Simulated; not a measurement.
PtSe2/PtSe2 (1T multilayer), computed twice by G0W0.

The cell holds 6 atoms: 2 Pt and 4 Se. Its edges and angles: a = 3.708 Å, b = 3.708 Å, c = 37.900 Å, α = 90.0°, β = 90.0°, γ = 120.0°. Regions: layer 1 (PtSe2), 3 atoms (1 Pt and 2 Se); layer 2 (PtSe2), 3 atoms (1 Pt and 2 Se). Vacuum lies along c.

```xyz
6
Lattice="3.7076 0.0000 0.0000 -1.8538 3.2109 0.0000 0.0000 0.0000 37.9000" Properties=species:S:1:pos:R:3
Pt    0.0000    0.0000   16.5708
Se    0.0000    2.1406   17.8308
Se    1.8538    1.0703   15.2830
Pt    0.0000    0.0000   21.3292
Se    0.0000    2.1406   22.6170
Se    1.8538    1.0703   20.0692
```

The structure was relaxed with LDA. The runs that relaxed it are not among those shown. Spin-orbit coupling is left out unless a run names it. PAW set soft_2, made with PBE.

The first (start LDA, 6×6×1 mesh, 600 empty bands, screening to 70 eV; 1 × NVIDIA H100 80GB HBM3 (shared by 6 runs) with 3 threads of AMD EPYC 7R13 (Zen 3), shared host) gave, on its mesh: starting gap 0.63 eV, G0W0 gap 1.15 eV, mean of 1 + 4πα/V (set by the cell height) 4.63, 78 s.

**Question.** The second changes empty bands from 600 to 239 and screening cutoff (eV) from 70.0 to 38. What does it give?

It gave: starting gap 0.63 eV, G0W0 gap 1.10 eV, mean of 1 + 4πα/V (set by the cell height) 4.78, 21 s. The G0W0 gap moves by −0.05 eV, +0.00 eV from the start and −0.05 eV from the correction. Σc changes by +0.31 eV at the valence top and +0.26 eV at the conduction bottom, and Σx − Vxc between them by +0.00 eV.

Limits: not at the basis limit; coarse mesh for a sheet; no spin polarisation; d states lean on the start; no spin-orbit coupling.

[Paths, hosts, dates, memory and timing lines, banners, echoed tables and standing remarks are left out of the program output.]

[Logs are printed without paths, hosts, clocks, repeated set-up lines and the standing remarks that a program may print on its own settings, such as how far it seeks lower states.]

[Runs of the session that timed out or met a known fault of the program may be left out.]

[Cells called generated may have been cut or substituted from an entry of the Crystallography Open Database or the Materials Project.]

[Hosts, paths, dates, database ids (printed as entryN), source tags and the programs' standing remarks are cut or masked in the printed files.]
